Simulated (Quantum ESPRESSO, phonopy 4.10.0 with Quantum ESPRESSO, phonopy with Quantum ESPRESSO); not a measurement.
## C, 2 layers: zone-centre modes from displaced atoms

Is this structure of C, 2 layers stable at the zone centre?

Calculated with Quantum ESPRESSO 7.5; DFT LDA, plane waves, GBRV ultrasoft pseudopotentials (first level).

## (1) Set-up

The cell holds 4 atoms: 4 C. Cell: a = 2.460 Å, b = 2.460 Å, c = 18.350 Å, α = 90.0°, β = 90.0°, γ = 120.0°. Vacuum lies along c.

As a file:

```cif
data_structure
_symmetry_space_group_name_H-M 'P 1'
_symmetry_Int_Tables_number 1
_cell_length_a 2.4600
_cell_length_b 2.4600
_cell_length_c 18.3500
_cell_angle_alpha 90.000
_cell_angle_beta 90.000
_cell_angle_gamma 120.000
_cell_volume 96.17
loop_
_atom_site_label
_atom_site_type_symbol
_atom_site_fract_x
_atom_site_fract_y
_atom_site_fract_z
_atom_site_occupancy
C1 C 0.00000 0.00000 0.40872 1
C2 C 0.33333 0.66667 0.40872 1
C3 C 0.00000 0.00000 0.59128 1
C4 C 0.66667 0.33333 0.59128 1
```

## (2) The level's own cell, Quantum ESPRESSO LDA

A level has its own equilibrium cell, which is sought here; levels that aren't relaxed below take the first one's cell. Plane waves with GBRV ultrasoft potentials: the basis doesn't move with the atoms and converges with the cutoff.

Input file relax.py:

```python
import os
import numpy as np
from ase.io import read, write
from ase.calculators.espresso import Espresso, EspressoProfile
from ase.constraints import FixSymmetry
from ase.optimize import BFGS
from ase.filters import FrechetCellFilter

def calculator(label):
    return Espresso(profile=EspressoProfile(command='mpirun -n 4 pw.x -nk 4', pseudo_dir=os.path.abspath('pseudo')), directory=label,
                    pseudopotentials={'C': 'C.upf'}, kpts=(15, 15, 1),
                    input_data=dict(ecutwfc=61.0, ecutrho=366.0, occupations='smearing', smearing='fd', degauss=0.00735, conv_thr=1e-10,
                                    mixing_beta=0.7, electron_maxstep=200, tprnfor=True, tstress=True))

atoms = read('POSCAR')
atoms.set_constraint(FixSymmetry(atoms, symprec=1e-3))
atoms.calc = calculator('relax')
opt = BFGS(FrechetCellFilter(atoms, mask=[1, 1, 0, 0, 0, 1]), trajectory='relax.traj')
if not opt.run(fmax=0.002, steps=80):
    raise RuntimeError('relaxation not converged')
print('cell', atoms.cell.cellpar().round(4), 'volume per atom', round(atoms.get_volume() / len(atoms), 4))
```

Input file POSCAR:

```
C 
 1.0000000000000000
     1.2300000000000000   -2.1304224933097191    0.0000000000000000
     1.2300000000000000    2.1304224933097191    0.0000000000000000
     0.0000000000000000    0.0000000000000000   18.3500000000000014
 C  
   4
Direct
 -0.0000000000000000  0.0000000000000000  0.4087193460490463
  0.3333333333333333  0.6666666666666666  0.4087193460490463
 -0.0000000000000000  0.0000000000000000  0.5912806539509536
  0.6666666666666667  0.3333333333333334  0.5912806539509536
```

Launch:

```sh
$ python relax.py
```

The log of the run:

```text
[banners, grids, parts of the stress and lines that vanish by symmetry left out]
[clock times left out]
Step          Energy          fmax
BFGS:    0     -627.344323        0.440655
BFGS:    1     -627.349102        0.334106
BFGS:    2     -627.355357        0.011134
BFGS:    3     -627.355363        0.007847
[...]
BFGS:   11     -627.355624        0.002911
BFGS:   12     -627.355634        0.000110
cell [  2.4442   2.4442  18.35    90.      90.     120.    ] volume per atom 23.7343
```

The job ended after 1.8 min (4 MPI ranks of Intel Xeon Platinum 8488C (Sapphire Rapids), shared host).

Relaxation path:

```tsv
step	energy less that of the first step (eV)	largest force (eV/Å)	volume (Å³)
1	0.0000	0.0157	96.17
2	-0.0048	0.0100	95.87
3	-0.0110	0.0111	94.93
4	-0.0110	0.0078	94.94
5	-0.0110	0.0055	94.94
6	-0.0111	0.0095	94.95
7	-0.0111	0.0149	94.95
8	-0.0111	0.0222	94.94
9	-0.0112	0.0281	94.94
10	-0.0112	0.0269	94.93
11	-0.0113	0.0150	94.93
12	-0.0113	0.0029	94.94
13	-0.0113	0.0001	94.94
```

```tsv
cell as run	before	after	change
a (Å)	2.460	2.444	-0.6 %
b (Å)	2.460	2.444	-0.6 %
```

The atoms that moved most (Å, along periodic axes as changes of fractional coordinates times the final cell, across vacuum about the mean position):

```tsv
atom	dx	dy	dz	length
C1	0.000	0.000	0.018	0.018
C3	0.000	0.000	-0.018	0.018
C4	0.000	0.000	-0.018	0.018
C2	0.000	0.000	0.018	0.018
```

The relaxed structure:

```cif
data_structure
_symmetry_space_group_name_H-M 'P 1'
_symmetry_Int_Tables_number 1
_cell_length_a 2.4442
_cell_length_b 2.4442
_cell_length_c 18.3500
_cell_angle_alpha 90.000
_cell_angle_beta 90.000
_cell_angle_gamma 120.000
_cell_volume 94.94
loop_
_atom_site_label
_atom_site_type_symbol
_atom_site_fract_x
_atom_site_fract_y
_atom_site_fract_z
_atom_site_occupancy
C1 C 0.00000 0.00000 0.40972 1
C2 C 0.33333 0.66667 0.40969 1
C3 C 0.00000 0.00000 0.59028 1
C4 C 0.66667 0.33333 0.59031 1
```

Worked out from the results:

```yaml
area_per_atom: 1.293 Å²
```

The cutoff is raised for this step, since the stress converges more slowly than the forces and a low one would shrink the cell.

## (3) Forces on displaced atoms, Quantum ESPRESSO LDA (own cell)

At the zone centre all cells move alike, so single atoms of the unit cell are moved, by 0.02 Å along the few directions that symmetry leaves unlike. In this tall cell the chosen directions point almost along c, so the in-plane shifts are only some thousandths of an Å and the in-plane and shear modes carry more noise.

Input file forces.py:

```python
import os
import numpy as np
from ase.io import read, write
from ase.calculators.espresso import Espresso, EspressoProfile
from glob import glob

def calculator(label):
    return Espresso(profile=EspressoProfile(command='mpirun -n 4 pw.x -nk 4', pseudo_dir=os.path.abspath('pseudo')), directory=label,
                    pseudopotentials={'C': 'C.upf'}, kpts=(15, 15, 1),
                    input_data=dict(ecutwfc=45.0, ecutrho=270.0, occupations='smearing', smearing='fd', degauss=0.00735, conv_thr=1e-10,
                                    mixing_beta=0.7, electron_maxstep=200, tprnfor=True, tstress=False))

forces = []
for name in sorted(glob('POSCAR-*')):
    atoms = read(name, format='vasp')
    atoms.calc = calculator(name.replace('POSCAR', 'disp'))
    forces.append(atoms.get_forces())
    print(name, 'energy', round(atoms.get_potential_energy(), 6), 'eV  largest force', round(float(abs(forces[-1]).max()), 5), 'eV/A', flush=True)
np.save('forces.npy', np.array(forces))
```

Input file POSCAR:

```
C 
 1.0000000000000000
     1.2220937846381761   -2.1167285266074587    0.0000000000000000
     1.2220937846381761    2.1167285266074587    0.0000000000000000
     0.0000000000000000    0.0000000000000000   18.3499999999999979
 C  
   4
Direct
 -0.0000000000000000  0.0000000000000000  0.4097234000000000
  0.3333333333333333  0.6666666666666666  0.4096861000000000
 -0.0000000000000000  0.0000000000000000  0.5902766000000000
  0.6666666666666666  0.3333333333333333  0.5903138999999999
```

Input file displace.py:

```python
import phonopy
from phonopy.interface.calculator import read_crystal_structure, write_supercells_with_displacements

cell, info = read_crystal_structure('POSCAR', interface_mode='vasp')
ph = phonopy.Phonopy(cell, supercell_matrix=[1, 1, 1], primitive_matrix='P')
ph.generate_displacements(distance=0.02)
write_supercells_with_displacements('vasp', ph.supercell, ph.supercells_with_displacements)
ph.save('phonopy_disp.yaml')
print(len(ph.supercells_with_displacements), 'displaced supercells of', len(ph.supercell), 'atoms')
```

Launch:

```sh
$ python displace.py
$ python forces.py
```

The log of the run:

```text
POSCAR-001 energy -627.344029 eV  largest force 0.3514 eV/A
POSCAR-002 energy -627.344021 eV  largest force 0.35125 eV/A
POSCAR-003 energy -627.344048 eV  largest force 0.35282 eV/A
POSCAR-004 energy -627.344047 eV  largest force 0.35245 eV/A
```

Wall time 50 s (4 MPI ranks).

The largest force component is 0.35 eV/Å. The forces are taken at 45 Ry, well under the cutoff of the relaxation, so they carry a larger basis error.

## (4) From forces to phonons, Quantum ESPRESSO LDA (own cell)

Forces over shifts give the constants, symmetry fills in the rest, and the drift of the forces is removed so that the acoustic modes vanish at Γ.

Input file phonons.py:

```python
import numpy as np
import phonopy

ph = phonopy.load('phonopy_disp.yaml', produce_fc=False, is_nac=False)
f = np.load('forces.npy')
ph.forces = f - f.mean(axis=1, keepdims=True)
ph.produce_force_constants()
ph.symmetrize_force_constants()
ph.run_qpoints([[0, 0, 0]])
print('THz', np.round(ph.qpoints.frequencies[0], 3))
ph.set_irreps([0, 0, 0], degeneracy_tolerance=0.05)
ph.show_irreps()
```

Launch:

```sh
$ python phonons.py
```

The log of the run:

```text
THz [-0.    -0.     0.     0.869  0.869  2.452 26.785 26.863 47.679 47.679
 47.729 47.729]

-------------------------------
  Irreducible representations
-------------------------------
q-point: [0. 0. 0.]
Point group: -3m
Point group at q-point: -3m

Original rotation matrices:

     1         2         3         4         5         6
 --------  --------  --------  --------  --------  --------
  1  0  0  -1  0  0   0 -1  0   0  1  0  -1  1  0   1 -1  0
  0  1  0   0 -1  0   1 -1  0  -1  1  0  -1  0  0   1  0  0
  0  0  1   0  0 -1   0  0  1   0  0 -1   0  0  1   0  0 -1

     7         8         9        10        11        12
 --------  --------  --------  --------  --------  --------
  0  1  0   0 -1  0   1 -1  0  -1  1  0  -1  0  0   1  0  0
  1  0  0  -1  0  0   0 -1  0   0  1  0  -1  1  0   1 -1  0
  0  0 -1   0  0  1   0  0 -1   0  0  1   0  0 -1   0  0  1

Transformation matrix:

 1.000  0.000  0.000
 0.000  1.000  0.000
 0.000  0.000  1.000

Rotation matrices after transformation matrix:

     E         i        C3        S6        C3        S6
 --------  --------  --------  --------  --------  --------
  1  0  0  -1  0  0   0 -1  0   0  1  0  -1  1  0   1 -1  0
  0  1  0   0 -1  0   1 -1  0  -1  1  0  -1  0  0   1  0  0
  0  0  1   0  0 -1   0  0  1   0  0 -1   0  0  1   0  0 -1

    C2'       sgd       C2'       sgd       C2'       sgd
 --------  --------  --------  --------  --------  --------
  0  1  0   0 -1  0   1 -1  0  -1  1  0  -1  0  0   1  0  0
  1  0  0  -1  0  0   0 -1  0   0  1  0  -1  1  0   1 -1  0
  0  0 -1   0  0  1   0  0 -1   0  0  1   0  0 -1   0  0  1

Character table:

  1 (  -0.000): Not found. Try adjusting tolerance value in IRREPS.
    ( 3,   0.0) ( 3, 180.0) ( 0,   0.0) ( 0,   0.0) ( 0,   0.0) ( 0,   0.0)
    ( 1, 180.0) ( 1,   0.0) ( 1, 180.0) ( 1,   0.0) ( 1, 180.0) ( 1,   0.0)

  4 (   0.869): Eg
    ( 2,   0.0) ( 2,   0.0) ( 1, 180.0) ( 1, 180.0) ( 1, 180.0) ( 1, 180.0)
    ( 0,   0.0) ( 0,   0.0) ( 0,   0.0) ( 0,   0.0) ( 0,   0.0) ( 0,   0.0)

  6 (   2.452): A1g
    ( 1,   0.0) ( 1,   0.0) ( 1,   0.0) ( 1,   0.0) ( 1,   0.0) ( 1,   0.0)
    ( 1,   0.0) ( 1,   0.0) ( 1,   0.0) ( 1,   0.0) ( 1,   0.0) ( 1,   0.0)

  7 (  26.785): A1g
    ( 1,   0.0) ( 1,   0.0) ( 1,   0.0) ( 1,   0.0) ( 1,   0.0) ( 1,   0.0)
    ( 1,   0.0) ( 1,   0.0) ( 1,   0.0) ( 1,   0.0) ( 1,   0.0) ( 1,   0.0)

  8 (  26.863): A2u
    ( 1,   0.0) ( 1, 180.0) ( 1,   0.0) ( 1, 180.0) ( 1,   0.0) ( 1, 180.0)
    ( 1, 180.0) ( 1,   0.0) ( 1, 180.0) ( 1,   0.0) ( 1, 180.0) ( 1,   0.0)

  9 (  47.679): Eg
    ( 2,   0.0) ( 2,   0.0) ( 1, 180.0) ( 1, 180.0) ( 1, 180.0) ( 1, 180.0)
    ( 0,   0.0) ( 0,   0.0) ( 0,   0.0) ( 0,   0.0) ( 0,   0.0) ( 0,   0.0)

 11 (  47.729): Eu
    ( 2,   0.0) ( 2, 180.0) ( 1, 180.0) ( 1,   0.0) ( 1, 180.0) ( 1,   0.0)
    ( 0,   0.0) ( 0,   0.0) ( 0,   0.0) ( 0,   0.0) ( 0,   0.0) ( 0,   0.0)
```

Numbers from this step:

```yaml
highest_optical_zone_centre_mode_no_lo_to_term: 1592 cm⁻¹
lowest_optical_zone_centre_mode: 28.97 cm⁻¹
```

No LO-TO term; unit eigenvectors of the mass-weighted matrix. Modes at Γ:

```tsv
mode	frequency (cm⁻¹)
1	0.0
2	0.0
3	0.0
4	29.0
5	29.0
6	81.8
7	893.5
8	896.1
9	1590.4
10	1590.4
11	1592.1
12	1592.1
```

Displacements in mode 5 (29.0 cm⁻¹), the largest set to 1:
```
C1  -1.00 -0.32  0.00
C2  -1.00 -0.32  0.00
C3   1.00  0.32  0.00
C4   1.00  0.32  0.00
```

Displacements in mode 10 (1590.4 cm⁻¹), the largest set to 1:
```
C1  -1.00  0.00  0.00
C2   1.00  0.00  0.00
C3   1.00  0.00  0.00
C4  -1.00  0.00  0.00
```

The lowest optical mode at Γ lies at 29 cm⁻¹. The 3 lowest optical modes, in which whole layers slide or breathe, lie at 29 and 82 cm⁻¹.

## (5) The level's own cell, Quantum ESPRESSO PBEsol

A level has its own equilibrium cell, which is sought here; levels that aren't relaxed below take the first one's cell. Plane waves with GBRV ultrasoft potentials: the basis doesn't move with the atoms and converges with the cutoff.

The potential files change with the level, under the same file names as before.

This step: DFT PBEsol, plane waves, GBRV ultrasoft pseudopotentials (Quantum ESPRESSO 7.5).

relax.py is that of step 2.

POSCAR is that of step 3.

Launch:

```sh
$ python relax.py
```

The log of the run:

```text
[banners, grids, parts of the stress and lines that vanish by symmetry left out]
[clock times left out]
Step          Energy          fmax
BFGS:    0     -624.503283        0.425507
BFGS:    1     -624.507895        0.318320
BFGS:    2     -624.514004        0.027686
BFGS:    3     -624.514051        0.027304
[...]
BFGS:    8     -624.520373        0.029522
BFGS:    9     -624.520464        0.001704
cell [  2.4593   2.4593  18.35    90.      90.     120.    ] volume per atom 24.0292
```

It took 96 s on 4 MPI ranks.

The steps of the relaxation:

```tsv
step	energy less that of the first step (eV)	largest force (eV/Å)	volume (Å³)
1	0.0000	0.0280	94.94
2	-0.0046	0.0276	95.23
3	-0.0107	0.0277	96.10
4	-0.0108	0.0273	96.11
5	-0.0115	0.0275	96.27
6	-0.0125	0.0268	96.40
7	-0.0143	0.0231	96.47
8	-0.0162	0.0153	96.37
9	-0.0171	0.0065	96.20
10	-0.0172	0.0017	96.12
```

```tsv
cell as run	before	after	change
a (Å)	2.444	2.459	+0.6 %
b (Å)	2.444	2.459	+0.6 %
```

The atoms that moved most (Å, along periodic axes as changes of fractional coordinates times the final cell, across vacuum about the mean position):

```tsv
atom	dx	dy	dz	length
C1	0.000	0.000	-0.155	0.155
C3	0.000	0.000	0.155	0.155
C4	0.000	0.000	0.155	0.155
C2	0.000	0.000	-0.155	0.155
```

Final coordinates:

```
C
1.0
     1.22966   -2.12984    0.00000
     1.22966    2.12984    0.00000
     0.00000    0.00000   18.35000
C
4
Direct
  0.00000 0.00000 0.40125
  0.33333 0.66667 0.40123
  0.00000 0.00000 0.59875
  0.66667 0.33333 0.59877
```

Numbers from this step:

* area per atom: 1.309 Å²

The cutoff is raised for this step, since the stress converges more slowly than the forces and a low one would shrink the cell.

## (6) Forces on displaced atoms, Quantum ESPRESSO PBEsol (own cell)

In this tall cell the chosen directions point almost along c, so the in-plane shifts are only some thousandths of an Å and the in-plane and shear modes carry more noise.

forces.py is that of step 3.

Input file POSCAR:

```
C 
 1.0000000000000000
     1.2296625713151472   -2.1298380496836229    0.0000000000000000
     1.2296625713151472    2.1298380496836229    0.0000000000000000
     0.0000000000000000    0.0000000000000000   18.3499999999999979
 C  
   4
Direct
 -0.0000000000000000  0.0000000000000000  0.4012517000000000
  0.3333333333333333  0.6666666666666666  0.4012330000000000
 -0.0000000000000000  0.0000000000000000  0.5987483000000000
  0.6666666666666667  0.3333333333333334  0.5987670000000000
```

displace.py is that of step 3.

Launch:

```sh
$ python displace.py
$ python forces.py
```

The log of the run:

```text
POSCAR-001 energy -624.509692 eV  largest force 0.33823 eV/A
POSCAR-002 energy -624.509755 eV  largest force 0.33534 eV/A
POSCAR-003 energy -624.509737 eV  largest force 0.33626 eV/A
POSCAR-004 energy -624.509699 eV  largest force 0.33826 eV/A
```

The job ended after 52 s (4 MPI ranks; 3.4 min of CPU time).

The largest force component is 0.34 eV/Å. The forces are taken at 45 Ry, well under the cutoff of the relaxation, so they carry a larger basis error.

(Continued in part 2 of 2.)

[Host names and launcher messages were left out of these logs when they were recorded.]

[Logs are printed without paths, hosts, clocks, repeated set-up lines and the standing remarks that a program may print on its own settings, such as how far it seeks lower states.]

[Hosts, paths, dates, database ids (printed as entryN), source tags and the programs' standing remarks are cut or masked in the printed files.]
